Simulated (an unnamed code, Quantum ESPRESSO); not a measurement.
# In2O2, 1 layer: capacitance across a vacuum gap, part 3 of 5

How does the Fermi level of In2O2, 1 layer move as charge is added against a counter-electrode?

Quantum ESPRESSO 7.5; plane-wave DFT, PBE, GBRV ultrasoft pseudopotentials; geometry by the unnamed code with PAW datasets.

So far. Step 3 (Ground state: charge -0.0281 e): Gauss's law asks for a slope of 180.95 q/A = -0.493 eV/Å in the gap; the run gives -0.494. Step 4 (SCF with pw.x: charge -0.0141 e): The electrode's potential over the Fermi level goes from 3.226 to 4.656 eV, the far face's from 5.962 to 6.032 eV.

## (5) Ground state

File q2.in:

```
&control
  prefix = 'q2'
  outdir = './out'
  pseudo_dir = './pseudo'
  calculation = 'scf'
  tprnfor = .true.
/
&system
  ibrav = 0
  nat = 4
  ntyp = 2
  ecutwfc = 40
  ecutrho = 200
  occupations = 'smearing'
  smearing = 'fd'
  degauss = 0.004
  assume_isolated = 'esm'
  esm_bc = 'bc3'
  tot_charge = 0.0
/
&electrons
  conv_thr = 1e-08
  mixing_beta = 0.4
  electron_maxstep = 120
  mixing_mode = 'local-TF'
  startingpot = 'file'
/
ATOMIC_SPECIES
  O   15.9990  o_pbe_v1.2.uspp.F.UPF
  In  114.8180  in_pbe_v1.4.uspp.F.UPF
CELL_PARAMETERS angstrom
  3.44925392367647 0.00000000000000 0.00000000000000
  -1.72462696183824 2.98714152200698 0.00000000000000
  0.00000000000000 0.00000000000000 20.67363734690000
ATOMIC_POSITIONS crystal
  O   0.333333333333 0.666666666667 -0.010489371219
  In  -0.000000000000 -0.000000000000 0.027625691806
  In  -0.000000000000 -0.000000000000 0.165857379791
  O   0.333333333333 0.666666666667 0.203972498202
K_POINTS automatic
  24 24 1 0 0 0
```

Run with:

```sh
> cp -r out/q1.save out/q2.save
> OMP_NUM_THREADS=1 mpirun -n 4 pw.x -nk 4 -in q2.in > q2.out
```

The log of the run:

```text
[banner, memory and clock lines left out]
Program PWSCF v.7.5 starts
[...]
Message from routine setup:
[...]
number of electrons       =        38.00
     number of Kohn-Sham states=           23
     kinetic-energy cutoff     =      40.0000  Ry
     charge density cutoff     =     200.0000  Ry
[...]
number of k points=    61  Fermi-Dirac smearing, width (Ry)=  0.0040
[...]
Dense  grid:    68809 G-vectors     FFT dimensions: (  30,  30, 180)
[...]
The initial density is read from file :
[...]
negative rho (up, down):  2.762E-04 0.000E+00
     Starting wfcs are   26 randomized atomic wfcs
[...]
negative rho (up, down):  2.075E-04 0.000E+00
[...]
estimated scf accuracy    <       0.01243935 Ry
[...]
negative rho (up, down):  2.483E-04 0.000E+00
[...]
estimated scf accuracy    <       0.00538708 Ry
[...]
negative rho (up, down):  4.480E-04 0.000E+00
[...]
estimated scf accuracy    <       0.00126948 Ry
[...]
negative rho (up, down):  3.899E-04 0.000E+00
[...]
estimated scf accuracy    <       0.00013317 Ry
[...]
negative rho (up, down):  2.749E-04 0.000E+00
[...]
estimated scf accuracy    <       0.00010272 Ry
[...]
negative rho (up, down):  1.735E-04 0.000E+00
[...]
estimated scf accuracy    <       0.00004541 Ry
[...]
negative rho (up, down):  1.660E-04 0.000E+00
[...]
estimated scf accuracy    <       0.00001659 Ry
[...]
negative rho (up, down):  1.227E-04 0.000E+00
[...]
estimated scf accuracy    <       0.00000801 Ry
[...]
negative rho (up, down):  9.491E-05 0.000E+00
[...]
estimated scf accuracy    <       0.00000445 Ry
[...]
negative rho (up, down):  1.095E-04 0.000E+00
[...]
estimated scf accuracy    <       0.00000239 Ry
[...]
negative rho (up, down):  1.652E-04 0.000E+00
[...]
estimated scf accuracy    <       0.00000295 Ry
[...]
negative rho (up, down):  1.994E-04 0.000E+00
[...]
estimated scf accuracy    <       0.00000103 Ry
[...]
negative rho (up, down):  1.847E-04 0.000E+00
[...]
estimated scf accuracy    <       0.00000032 Ry
[...]
negative rho (up, down):  2.194E-04 0.000E+00
[...]
estimated scf accuracy    <       0.00000023 Ry
[...]
negative rho (up, down):  2.521E-04 0.000E+00
[...]
estimated scf accuracy    <       0.00000006 Ry
[...]
negative rho (up, down):  2.542E-04 0.000E+00
[...]
estimated scf accuracy    <       0.00000008 Ry
[...]
negative rho (up, down):  2.721E-04 0.000E+00
[...]
estimated scf accuracy    <       0.00000005 Ry
[...]
negative rho (up, down):  2.832E-04 0.000E+00
[...]
the Fermi energy is    -6.1784 ev
!    total energy              =    -331.58321919 Ry
     estimated scf accuracy    <          6.1E-09 Ry
     smearing contrib. (-TS)   =      -0.00005514 Ry
     internal energy E=F+TS    =    -331.58316405 Ry
[...]
one-electron contribution =  -13748.87803046 Ry
     hartree contribution      =    6884.61729624 Ry
     xc contribution           =     -90.21147418 Ry
     ewald contribution        =    6622.88904436 Ry
     convergence has been achieved in  18 iterations
     negative rho (up, down):  2.832E-04 0.000E+00
[...]
Total force =     0.003578     Total SCF correction =     0.000331
[...]
```

Numbers from this step:

```
Fermi energy                                                   : -6.178 eV
vacuum line at the lower end of the cell, over the Fermi level : 6.180 eV
slope of the potential above                                   : -3.19e-5 eV/Å
vacuum line at the upper end of the cell, over the Fermi level : 6.178 eV
```

The run needed 18 iterations to bring the estimated error under 1e-08 Ry.

The electrode's potential over the Fermi level goes from 4.656 to 6.178 eV, the far face's from 6.032 to 6.180 eV. The neutral sheet has a gap, in which the smearing places the Fermi level.

## (6) Ground state: charge 0.0141 e

q3.in, as its differences from the input of step 5:

```diff
@@ -1,3 +1,3 @@
 &control
-  prefix = 'q2'
+  prefix = 'q3'
   outdir = './out'
@@ -18,3 +18,3 @@
   esm_bc = 'bc3'
-  tot_charge = 0.0
+  tot_charge = 0.0141
 /
```

Run with:

```sh
> cp -r out/q2.save out/q3.save
> OMP_NUM_THREADS=1 mpirun -n 4 pw.x -nk 4 -in q3.in > q3.out
```

The log of the run:

```text
[banner, memory and clock lines left out]
Program PWSCF v.7.5 starts
[...]
Message from routine setup:
[...]
number of electrons       =        37.99
     number of Kohn-Sham states=           23
     kinetic-energy cutoff     =      40.0000  Ry
     charge density cutoff     =     200.0000  Ry
[...]
number of k points=    61  Fermi-Dirac smearing, width (Ry)=  0.0040
[...]
Dense  grid:    68809 G-vectors     FFT dimensions: (  30,  30, 180)
[...]
The initial density is read from file :
[...]
negative rho (up, down):  2.831E-04 0.000E+00
     Starting wfcs are   26 randomized atomic wfcs
[...]
negative rho (up, down):  2.237E-04 0.000E+00
[...]
estimated scf accuracy    <       0.01244509 Ry
[...]
negative rho (up, down):  3.315E-04 0.000E+00
[...]
estimated scf accuracy    <       0.00531881 Ry
[...]
negative rho (up, down):  7.012E-04 0.000E+00
[...]
estimated scf accuracy    <       0.00126221 Ry
[...]
negative rho (up, down):  5.922E-04 0.000E+00
[...]
estimated scf accuracy    <       0.00013232 Ry
[...]
negative rho (up, down):  3.611E-04 0.000E+00
[...]
estimated scf accuracy    <       0.00010471 Ry
[...]
negative rho (up, down):  2.152E-04 0.000E+00
[...]
estimated scf accuracy    <       0.00004761 Ry
[...]
negative rho (up, down):  2.085E-04 0.000E+00
[...]
estimated scf accuracy    <       0.00001926 Ry
[...]
negative rho (up, down):  1.424E-04 0.000E+00
[...]
estimated scf accuracy    <       0.00000747 Ry
[...]
negative rho (up, down):  1.099E-04 0.000E+00
[...]
estimated scf accuracy    <       0.00000272 Ry
[...]
negative rho (up, down):  1.189E-04 0.000E+00
[...]
estimated scf accuracy    <       0.00000433 Ry
[...]
negative rho (up, down):  1.430E-04 0.000E+00
[...]
estimated scf accuracy    <       0.00000206 Ry
[...]
negative rho (up, down):  2.049E-04 0.000E+00
[...]
estimated scf accuracy    <       0.00000088 Ry
[...]
negative rho (up, down):  2.130E-04 0.000E+00
[...]
estimated scf accuracy    <       0.00000031 Ry
[...]
negative rho (up, down):  2.246E-04 0.000E+00
[...]
estimated scf accuracy    <       0.00000063 Ry
[...]
negative rho (up, down):  2.499E-04 0.000E+00
[...]
estimated scf accuracy    <       0.00000010 Ry
[...]
negative rho (up, down):  2.584E-04 0.000E+00
[...]
estimated scf accuracy    <       0.00000022 Ry
[...]
negative rho (up, down):  2.725E-04 0.000E+00
[...]
estimated scf accuracy    <       0.00000002 Ry
[...]
negative rho (up, down):  2.794E-04 0.000E+00
[...]
estimated scf accuracy    <       0.00000005 Ry
[...]
negative rho (up, down):  2.882E-04 0.000E+00
[...]
the Fermi energy is    -7.6862 ev
!    total energy              =    -331.57601453 Ry
     estimated scf accuracy    <          3.9E-09 Ry
     smearing contrib. (-TS)   =      -0.00027656 Ry
     internal energy E=F+TS    =    -331.57573797 Ry
[...]
one-electron contribution =  -13745.04950460 Ry
     hartree contribution      =    6880.78704371 Ry
     xc contribution           =     -90.20232144 Ry
     ewald contribution        =    6622.88904436 Ry
     convergence has been achieved in  19 iterations
     negative rho (up, down):  2.882E-04 0.000E+00
[...]
Total force =     0.008503     Total SCF correction =     0.000171
[...]
```

This step gave:

| Property | Result |
| --- | --- |
| Fermi energy | -7.686 eV |
| vacuum line at the lower end of the cell, over the Fermi level | 6.305 eV |
| slope of the potential above | 0.2476 eV/Å |
| vacuum line at the upper end of the cell, over the Fermi level | 7.686 eV |

The electrode's potential over the Fermi level goes from 6.178 to 7.686 eV, the far face's from 6.180 to 6.305 eV. The neutral sheet has a gap, in which the smearing places the Fermi level.

## (7) Ground state: charge 0.0281 e

q4.in, as its differences from the input of step 6:

```diff
@@ -1,3 +1,3 @@
 &control
-  prefix = 'q3'
+  prefix = 'q4'
   outdir = './out'
@@ -18,3 +18,3 @@
   esm_bc = 'bc3'
-  tot_charge = 0.0141
+  tot_charge = 0.0281
 /
```

Run with:

```sh
> cp -r out/q3.save out/q4.save
> OMP_NUM_THREADS=1 mpirun -n 4 pw.x -nk 4 -in q4.in > q4.out
```

The log of the run:

```text
[banner, memory and clock lines left out]
Program PWSCF v.7.5 starts
[...]
Message from routine setup:
[...]
number of electrons       =        37.97
     number of Kohn-Sham states=           23
     kinetic-energy cutoff     =      40.0000  Ry
     charge density cutoff     =     200.0000  Ry
[...]
number of k points=    61  Fermi-Dirac smearing, width (Ry)=  0.0040
[...]
Dense  grid:    68809 G-vectors     FFT dimensions: (  30,  30, 180)
[...]
The initial density is read from file :
[...]
negative rho (up, down):  2.881E-04 0.000E+00
     Starting wfcs are   26 randomized atomic wfcs
[...]
negative rho (up, down):  2.274E-04 0.000E+00
[...]
estimated scf accuracy    <       0.01242555 Ry
[...]
negative rho (up, down):  3.039E-04 0.000E+00
[...]
estimated scf accuracy    <       0.00521079 Ry
[...]
negative rho (up, down):  5.449E-04 0.000E+00
[...]
estimated scf accuracy    <       0.00119765 Ry
[...]
negative rho (up, down):  4.766E-04 0.000E+00
[...]
estimated scf accuracy    <       0.00013990 Ry
[...]
negative rho (up, down):  2.954E-04 0.000E+00
[...]
estimated scf accuracy    <       0.00009771 Ry
[...]
negative rho (up, down):  2.008E-04 0.000E+00
[...]
estimated scf accuracy    <       0.00006647 Ry
[...]
negative rho (up, down):  1.845E-04 0.000E+00
[...]
estimated scf accuracy    <       0.00003160 Ry
[...]
negative rho (up, down):  1.341E-04 0.000E+00
[...]
estimated scf accuracy    <       0.00000602 Ry
[...]
negative rho (up, down):  1.132E-04 0.000E+00
[...]
estimated scf accuracy    <       0.00000304 Ry
[...]
negative rho (up, down):  1.325E-04 0.000E+00
[...]
estimated scf accuracy    <       0.00000202 Ry
[...]
negative rho (up, down):  1.766E-04 0.000E+00
[...]
estimated scf accuracy    <       0.00000166 Ry
[...]
negative rho (up, down):  2.037E-04 0.000E+00
[...]
estimated scf accuracy    <       0.00000378 Ry
[...]
negative rho (up, down):  2.215E-04 0.000E+00
[...]
estimated scf accuracy    <       0.00000052 Ry
[...]
negative rho (up, down):  2.538E-04 0.000E+00
[...]
estimated scf accuracy    <       0.00000044 Ry
[...]
negative rho (up, down):  2.656E-04 0.000E+00
[...]
estimated scf accuracy    <       0.00000009 Ry
[...]
negative rho (up, down):  2.634E-04 0.000E+00
[...]
estimated scf accuracy    <       0.00000008 Ry
[...]
negative rho (up, down):  2.735E-04 0.000E+00
[...]
estimated scf accuracy    <       0.00000006 Ry
[...]
negative rho (up, down):  2.719E-04 0.000E+00
[...]
estimated scf accuracy    <       0.00000013 Ry
[...]
negative rho (up, down):  2.713E-04 0.000E+00
[...]
estimated scf accuracy    <       0.00000012 Ry
[...]
negative rho (up, down):  2.768E-04 0.000E+00
[...]
estimated scf accuracy    <       0.00000007 Ry
[...]
negative rho (up, down):  2.923E-04 0.000E+00
[...]
the Fermi energy is    -9.0983 ev
!    total energy              =    -331.56737717 Ry
     estimated scf accuracy    <          8.0E-09 Ry
     smearing contrib. (-TS)   =      -0.00047677 Ry
     internal energy E=F+TS    =    -331.56690040 Ry
[...]
one-electron contribution =  -13741.23605331 Ry
     hartree contribution      =    6876.97290037 Ry
     xc contribution           =     -90.19279183 Ry
     ewald contribution        =    6622.88904436 Ry
     convergence has been achieved in  21 iterations
     negative rho (up, down):  2.923E-04 0.000E+00
[...]
Total force =     0.013859     Total SCF correction =     0.000375
[...]
```

Numbers from this step:

| Quantity | Value |
| --- | --- |
| Fermi energy | -9.098 eV |
| vacuum line at the lower end of the cell, over the Fermi level | 6.342 eV |
| slope of the potential above | 0.4935 eV/Å |
| vacuum line at the upper end of the cell, over the Fermi level | 9.098 eV |

The electrode's potential over the Fermi level goes from 7.686 to 9.098 eV, the far face's from 6.305 to 6.342 eV.

## (8) Self-consistent run: charge 0.0563 e

q5.in, as its differences from the input of step 7:

```diff
@@ -1,3 +1,3 @@
 &control
-  prefix = 'q4'
+  prefix = 'q5'
   outdir = './out'
@@ -18,3 +18,3 @@
   esm_bc = 'bc3'
-  tot_charge = 0.0281
+  tot_charge = 0.0563
 /
```

Run with:

```sh
> cp -r out/q4.save out/q5.save
> OMP_NUM_THREADS=1 mpirun -n 4 pw.x -nk 4 -in q5.in > q5.out
```

The log of the run:

```text
[banner, memory and clock lines left out]
Program PWSCF v.7.5 starts
[...]
Message from routine setup:
[...]
number of electrons       =        37.94
     number of Kohn-Sham states=           23
     kinetic-energy cutoff     =      40.0000  Ry
     charge density cutoff     =     200.0000  Ry
[...]
number of k points=    61  Fermi-Dirac smearing, width (Ry)=  0.0040
[...]
Dense  grid:    68809 G-vectors     FFT dimensions: (  30,  30, 180)
[...]
The initial density is read from file :
[...]
negative rho (up, down):  2.920E-04 0.000E+00
     Starting wfcs are   26 randomized atomic wfcs
[...]
negative rho (up, down):  2.778E-04 0.000E+00
[...]
estimated scf accuracy    <       0.05154486 Ry
[...]
negative rho (up, down):  6.354E-04 0.000E+00
[...]
estimated scf accuracy    <       0.02056969 Ry
[...]
negative rho (up, down):  1.301E-03 0.000E+00
[...]
estimated scf accuracy    <       0.00479472 Ry
[...]
negative rho (up, down):  1.218E-03 0.000E+00
[...]
estimated scf accuracy    <       0.00049554 Ry
[...]
negative rho (up, down):  8.945E-04 0.000E+00
[...]
estimated scf accuracy    <       0.00040609 Ry
[...]
negative rho (up, down):  3.235E-04 0.000E+00
[...]
estimated scf accuracy    <       0.00016088 Ry
[...]
negative rho (up, down):  2.936E-04 0.000E+00
[...]
estimated scf accuracy    <       0.00004737 Ry
[...]
negative rho (up, down):  2.730E-04 0.000E+00
[...]
estimated scf accuracy    <       0.00003133 Ry
[...]
negative rho (up, down):  5.849E-05 0.000E+00
[...]
estimated scf accuracy    <       0.00002517 Ry
[...]
negative rho (up, down):  5.130E-05 0.000E+00
[...]
estimated scf accuracy    <       0.00001151 Ry
[...]
negative rho (up, down):  8.834E-05 0.000E+00
[...]
estimated scf accuracy    <       0.00000977 Ry
[...]
negative rho (up, down):  1.455E-04 0.000E+00
[...]
estimated scf accuracy    <       0.00000779 Ry
[...]
negative rho (up, down):  1.578E-04 0.000E+00
[...]
estimated scf accuracy    <       0.00000186 Ry
[...]
negative rho (up, down):  1.821E-04 0.000E+00
[...]
estimated scf accuracy    <       0.00000152 Ry
[...]
negative rho (up, down):  2.326E-04 0.000E+00
[...]
estimated scf accuracy    <       0.00000122 Ry
[...]
negative rho (up, down):  2.516E-04 0.000E+00
[...]
estimated scf accuracy    <       0.00000120 Ry
[...]
negative rho (up, down):  2.505E-04 0.000E+00
[...]
estimated scf accuracy    <       0.00000020 Ry
[...]
negative rho (up, down):  2.569E-04 0.000E+00
[...]
estimated scf accuracy    <       0.00000009 Ry
[...]
negative rho (up, down):  2.773E-04 0.000E+00
[...]
estimated scf accuracy    <       0.00000004 Ry
[...]
negative rho (up, down):  2.838E-04 0.000E+00
[...]
estimated scf accuracy    <       0.00000003 Ry
[...]
negative rho (up, down):  2.812E-04 0.000E+00
[...]
estimated scf accuracy    <       0.00000007 Ry
[...]
negative rho (up, down):  2.871E-04 0.000E+00
[...]
estimated scf accuracy    <       0.00000004 Ry
[...]
negative rho (up, down):  2.995E-04 0.000E+00
[...]
the Fermi energy is   -11.9144 ev
!    total energy              =    -331.54560185 Ry
     estimated scf accuracy    <          9.8E-09 Ry
     smearing contrib. (-TS)   =      -0.00082896 Ry
     internal energy E=F+TS    =    -331.54477289 Ry
[...]
one-electron contribution =  -13733.51712452 Ry
     hartree contribution      =    6869.25662799 Ry
     xc contribution           =     -90.17332072 Ry
     ewald contribution        =    6622.88904436 Ry
     convergence has been achieved in  23 iterations
     negative rho (up, down):  2.995E-04 0.000E+00
[...]
Total force =     0.024719     Total SCF correction =     0.000536
[...]
```

This step gave:

```
Fermi energy                                                   : -11.91 eV
vacuum line at the lower end of the cell, over the Fermi level : 6.372 eV
slope of the potential above                                   : 0.9887 eV/Å
vacuum line at the upper end of the cell, over the Fermi level : 11.91 eV
```

The electrode's potential over the Fermi level goes from 9.098 to 11.914 eV, the far face's from 6.342 to 6.372 eV.

Gauss's law asks for a slope of 180.95 q/A = 0.989 eV/Å in the gap; the run gives 0.989.

Each curve counts from the Fermi level of its own run.

The runs together. Table of potential energy by z:

```
z (Å)  potential at -0.0281 e (eV)  potential at -0.0141 e (eV)  potential at 0 e (eV)  potential at 0.0141 e (eV)  potential at 0.0281 e (eV)  potential at 0.0563 e (eV)
  -10                         5.96                         6.03                   6.18                        6.30                        6.34                        6.37
   -9                         5.96                         6.03                   6.18                        6.30                        6.34                        6.37
   -8                         5.96                         6.03                   6.18                        6.30                        6.34                        6.37
   -7                         5.96                         6.03                   6.18                        6.30                        6.34                        6.37
   -6                         5.96                         6.03                   6.18                        6.30                        6.34                        6.37
   -5                         5.96                         6.03                   6.18                        6.30                        6.34                        6.37
   -4                         5.96                         6.03                   6.18                        6.30                        6.34                        6.37
   -3                         5.96                         6.03                   6.18                        6.30                        6.34                        6.37
   -2                         5.90                         5.97                   6.12                        6.25                        6.28                        6.31
   -1                         4.37                         4.44                   4.59                        4.71                        4.75                        4.78
    0                        -12.5                        -12.5                  -12.3                       -12.2                       -12.2                       -12.1
    1                        -9.53                        -9.45                  -9.29                       -9.16                       -9.13                       -9.11
    2                         2.34                         2.43                   2.60                        2.71                        2.74                        2.74
    3                        -9.55                        -9.46                  -9.29                       -9.15                       -9.11                       -9.06
    4                        -12.6                        -12.5                  -12.3                       -12.1                       -12.1                       -12.0
    5                         4.13                         4.32                   4.58                        4.82                        4.97                        5.23
    6                         5.29                         5.66                   6.12                        6.56                        6.91                        7.59
    7                         4.87                         5.48                   6.18                        6.86                        7.45                        8.61
    8                         4.38                         5.23                   6.18                        7.11                        7.95                        9.61
    9                         3.89                         4.99                   6.18                        7.36                        8.44                        10.6
   10                         3.39                         4.74                   6.18                        7.60                        8.93                        11.6
```

[end of part 3 of 5]

[Logs are printed without paths, hosts, clocks, repeated set-up lines and the standing remarks that a program may print on its own settings, such as how far it seeks lower states.]

[Hosts, paths, dates, database ids (printed as entryN), source tags and the programs' standing remarks are cut or masked in the printed files.]

[Maps of the electrostatic potential energy from the unnamed code leave out the sawtooth potential of an applied field or a dipole correction, so their vacuum need not be flat; planar profiles and work functions include it.]
